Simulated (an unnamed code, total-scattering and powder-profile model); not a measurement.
**What does this PDF say?**

The sample is crystalline Sr3Al. Simulated PDF in the usual small-box form: Gaussian pair peaks weighted by bi bj/⟨b⟩² (atomic numbers for X-rays), the baseline −4πρ₀r, resolution damping and a Fourier cut at Qmax. Settings: neutron weights, Uiso Sr 0.0034, Al 0.0052 Å², Qmax 30 Å⁻¹, Qdamp 0.017 Å⁻¹, Qbroad 0.017 Å⁻¹, δ₂ 1 Å², r up to 12.0 Å.

r (Å), G (Å⁻²) and a bar from the least value:
```
     0.90      -0.27 ######
     1.05      -0.34 ######
     1.20      -0.41 ######
     1.35      -0.43 ######
     1.50      -0.47 ######
     1.65      -0.56 ######
     1.80      -0.59 ######
     2.10      -0.69 #####
     2.25      -0.76 #####
     2.40      -0.76 #####
     2.55      -0.80 #####
     2.70      -0.91 #####
     2.85      -0.94 #####
     3.00      -0.92 #####
     3.15      -1.02 #####
     3.30      -1.16 #####
     3.45      -0.95 #####
     3.60       4.64 ###############
     3.75       6.68 ###################
     3.90      -0.96 #####
     4.05      -1.12 #####
     4.35       2.38 ###########
     4.50      -1.35 ####
     4.65      -1.56 ####
     4.80      -1.56 ####
     4.95      -1.56 ####
     5.10      -1.65 ####
     5.25      -1.75 ####
     5.40      -1.75 ####
     5.55      -1.73 ####
     5.70      -1.83 ###
     5.85      -0.91 #####
     6.00       7.66 #####################
     6.15       1.35 #########
     6.30      -1.92 ###
     6.60      -2.14 ###
     6.75      -2.08 ###
     6.90       0.10 #######
     7.05      12.74 ##############################
     7.20       2.61 ############
     7.35       2.45 ###########
     7.50      -0.58 ######
     7.65      -2.49 ##
     7.80      -2.50 ##
     7.95      -2.52 ##
     8.10      -2.65 ##
     8.25      -2.65 ##
     8.40      -1.38 ####
     8.55       0.56 ########
     8.85      -2.82 ##
     9.00      -2.70 ##
     9.15       0.39 #######
     9.30       8.63 ######################
     9.45       6.40 ##################
     9.60       4.93 ################
     9.75      -2.68 ##
     9.90      -3.29 #
    10.05      -3.27 #
    10.20      -2.94 #
    10.35       3.52 #############
    10.50       5.17 ################
    10.65      -2.96 #
    10.80      -3.33 #
    11.10       8.46 ######################
    11.25      -2.23 ###
    11.40      -3.69 
    11.55      -3.59 
    11.70      -3.67 
    11.85      -3.58 
    12.00       0.18 #######
```

**Question.** Assign the peaks at low r and give the coordination.

| maximum (Å) | G (Å⁻²) | heaviest pairs near it |
| --- | --- | --- |
| 3.69 | 8.9 | Sr–Sr 3.690 Å, 5.3 per Sr on average; Sr–Al 3.690 Å, 2.7 per Sr on average |
| 4.26 | 5.1 | Sr–Sr 4.260 Å, 4 per Sr on average; Sr–Al 4.260 Å, 2 per Sr on average |

Weights bi bj/⟨b⟩² an atom pair: Sr–Sr 1.31, Sr–Al 0.64, Al–Al 0.32.

Below the shortest distance G follows −4πρ₀r with ρ₀ = 0.0259 Å⁻³, a slope of -0.325 Å⁻³. The cut at Qmax adds ripples of period 2π/Qmax = 0.21 Å.

The structure:

Space group Fm-3m (no. 225), a = 8.5210 Å.

```csv
site,atom,x,y,z
8c,Sr,1/4,1/4,3/4
4b,Sr,1/2,0,0
4a,Al,0,0,0
```

A made-up structure: cell and coordinates come from a PBE relaxation of a made-up starting structure.

Run time: 1.3 s on 4 threads of Arm Neoverse V2, shared host (unnamed code, cell relaxation, PBE, Sr3Al, 4 atoms, k-mesh 6×6×6, cutoff 420 eV).

[Logs are printed without paths, hosts, clocks, repeated set-up lines and the standing remarks that a program may print on its own settings, such as how far it seeks lower states.]

[A formula made up here can match a known compound.]
